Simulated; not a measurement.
# Calculated records

```xyz
16
Lattice="5.770 0.000 0.000 0.000 5.770 0.000 0.000 0.000 24.556" Properties=species:S:1:pos:R:3 subject="Simulated STM of Au(100)-p(2x2)-La surface alloy" method="plane-wave DFT, PBE-D3(BJ), built-in PAW; Tersoff-Hamann images (and 3 further levels or steps)" program="unnamed code" settings_of_one_run="cutoff 420 eV, 10×10×1 k-mesh, Fermi-Dirac occupations, smearing width 0.05 eV, surface Au(100)-p(2x2)-La surface alloy, biases (-0.3, -1, -2, 0.3, 1, 2) V, heights (3, 4.5) Å, PAW set soft 2" cost="6 runs, 11 min in all on 4 threads of Intel Xeon Platinum 8223CL at 3.00GHz (Skylake/Cascade Lake), shared host (the runs of this entry)" notes="The program’s warnings: xc potential rough in thin density. The in-plane cell was held at the value typed in, not relaxed. Spin-orbit coupling is left out, which matters for the bands of elements this heavy." work_function="3.35 eV" filled_states_sample_bias_minus_0p3_v_setpoint_the_mean_density_at_3_a="corrugation 0.61 Å, highest over Au" filled_states_sample_bias_minus_0p3_v_setpoint_the_mean_density_at_4p5_a="corrugation 0.60 Å, highest over Au" filled_states_sample_bias_minus_1_v_setpoint_the_mean_density_at_3_a="corrugation 0.54 Å, highest over Au" filled_states_sample_bias_minus_1_v_setpoint_the_mean_density_at_4p5_a="corrugation 0.36 Å, highest over Au" filled_states_sample_bias_minus_2_v_setpoint_the_mean_density_at_3_a="corrugation 0.54 Å, highest over Au" filled_states_sample_bias_minus_2_v_setpoint_the_mean_density_at_4p5_a="corrugation 0.36 Å, highest over Au" empty_states_sample_bias_plus_0p3_v_setpoint_the_mean_density_at_3_a="corrugation 0.62 Å, highest over Au" empty_states_sample_bias_plus_0p3_v_setpoint_the_mean_density_at_4p5_a="corrugation 0.56 Å, highest over Au" empty_states_sample_bias_plus_1_v_setpoint_the_mean_density_at_3_a="corrugation 0.22 Å, highest over Au" empty_states_sample_bias_plus_1_v_setpoint_the_mean_density_at_4p5_a="corrugation 0.12 Å, highest over Au" empty_states_sample_bias_plus_2_v_setpoint_the_mean_density_at_3_a="corrugation 1.4 Å, highest over La" empty_states_sample_bias_plus_2_v_setpoint_the_mean_density_at_4p5_a="corrugation 0.86 Å, highest over La"
Au    1.442    1.442    8.500
Au    1.442    4.327    8.500
Au    4.327    1.442    8.500
Au    4.327    4.327    8.500
Au    0.000    0.000   10.540
Au    0.000    2.885   10.540
Au    2.885    0.000   10.540
Au    2.885    2.885   10.540
Au    1.455    1.455   12.641
Au    1.455    4.315   12.641
Au    4.315    1.455   12.641
Au    4.315    4.315   12.641
Au    0.000    0.000   14.855
Au    0.000    2.885   14.756
Au    2.885    0.000   14.756
La    2.885    2.885   15.254
```

[Logs are printed without paths, hosts, clocks, repeated set-up lines and the standing remarks that a program may print on its own settings, such as how far it seeks lower states.]

[Hosts, paths, dates, database ids (printed as entryN), source tags and the programs' standing remarks are cut or masked in the printed files.]
